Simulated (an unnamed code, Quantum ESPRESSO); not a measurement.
# ZrO2 (fluorite): bulk modulus from a few volumes

How stiff is fluorite ZrO2 under hydrostatic load? Each row scales the relaxed cell evenly and relaxes the atoms. The symmetry of the cell is held, so distortions that would lower it, which this phase may prefer, aren't tested. The phase is followed to these pressures whether or not it stays the stable one.

Calculated with the unnamed code, PBEsol, PAW files of the set soft_1, cutoff 600 eV, Fermi–Dirac smearing 0.02 eV, k-mesh 9×9×9, no spin polarisation, no spin-orbit coupling.

Reference cell, relaxed at zero pressure with PBEsol (Fm-3m): a = 3.5809 Å, b = 3.5809 Å, c = 3.5809 Å, α = 60.00°, β = 60.00°, γ = 60.00°.

```
atom       x       y       z
  Zr  0.0000  0.0000  0.0000
   O  0.2500  0.2500  0.2500
   O  0.7500  0.7500  0.7500
```

| V (Å³/atom) | V/V0 | P (GPa) | E − E0 (meV/atom) |
| --- | --- | --- | --- |
| 10.1738 | 0.9400 | 17.920 | 34.4 |
| 10.3902 | 0.9600 | 11.312 | 14.7 |
| 10.6067 | 0.9800 | 5.360 | 3.6 |
| 11.0396 | 1.0200 | −4.833 | 3.3 |
| 11.2561 | 1.0400 | −9.187 | 12.8 |

V0 = 10.8231 Å³ an atom, where the residual pressure P0 is −0.002 GPa. **Question.** Fit the Birch–Murnaghan law and give the pressure and the energy at V = 11.4725 Å³ an atom, a row left out above.

With the Eulerian strain f = ½[(V0/V)^(2/3) − 1] and F = (P − P0)/[3f(1 + 2f)^(5/2)], the third-order law is the line F = B0 + (3/2) B0 (B′ − 4) f.

```csv
f,F (GPa)
0.02105,255.95
0.01379,255.43
0.00678,254.97
−0.00656,253.77
−0.01291,253.25
```

A straight line through the 5 rows: the means are 0.00443 for f and 254.67 for F, Σ(Δx)² = 0.0007908 and ΣΔxΔy = 0.06361, so the slope is 0.06361/0.0007908 = 80.431 and the intercept 254.67 − (80.431)(0.00443) = 254.32.

Hence B0 = 254.3 GPa and B′ = 4 + (80.4)/(1.5 × 254.3) = 4.21. For the withheld volume f = −0.01905, F = 252.79 GPa and P = −13.11 GPa, an extrapolation past the fitted rows. The run itself gives −13.11 GPa, so the estimate misses by 0.00 GPa, a rounding's worth.

Integrating the same law gives E − E0 = (9/2) B0 V0 f²[1 + (B′ − 4) f] + P0(V0 − V), with 1 GPa Å³ = 6.2415 meV: 28.0 meV an atom. The run itself gives 28.0 meV, so the estimate misses by 0.0 meV, a rounding's worth.

The same fit over all rows at other levels or in other programs gives B0 = 255 GPa with PBEsol (Quantum ESPRESSO, PseudoDojo), 255 GPa with PBEsol (Quantum ESPRESSO, GBRV) and 257 GPa with r2SCAN (unnamed code).

Wall times in the study that this comes from, which may hold more runs than are used here (ZrO2, 3 atoms), on shared hosts:

| program | run | level | k-mesh | cutoff | hardware | runs | wall time |
| --- | --- | --- | --- | --- | --- | --- | --- |
| unnamed code | cell relaxation | PBEsol | 9×9×9 | 600 eV | 8 threads of Arm Neoverse V1 | 1 | 1.6 s |
| unnamed code | relaxation of atoms and bands | PBEsol | 9×9×9 | 600 eV | 8 threads of Arm Neoverse V1 | 7 | 1.2 to 1.4 s each |
| unnamed code | cell relaxation | r2SCAN | 9×9×9 | 600 eV | 4 threads of Arm Neoverse V1 | 1 | 4.5 s |
| unnamed code | relaxation of atoms and bands | r2SCAN | 9×9×9 | 600 eV | 4 threads of Arm Neoverse V1 | 7 | 3.5 to 4.3 s each |

[Logs are printed without paths, hosts, clocks, repeated set-up lines and the standing remarks that a program may print on its own settings, such as how far it seeks lower states.]

[This study's Quantum ESPRESSO runs used version 7.5.]
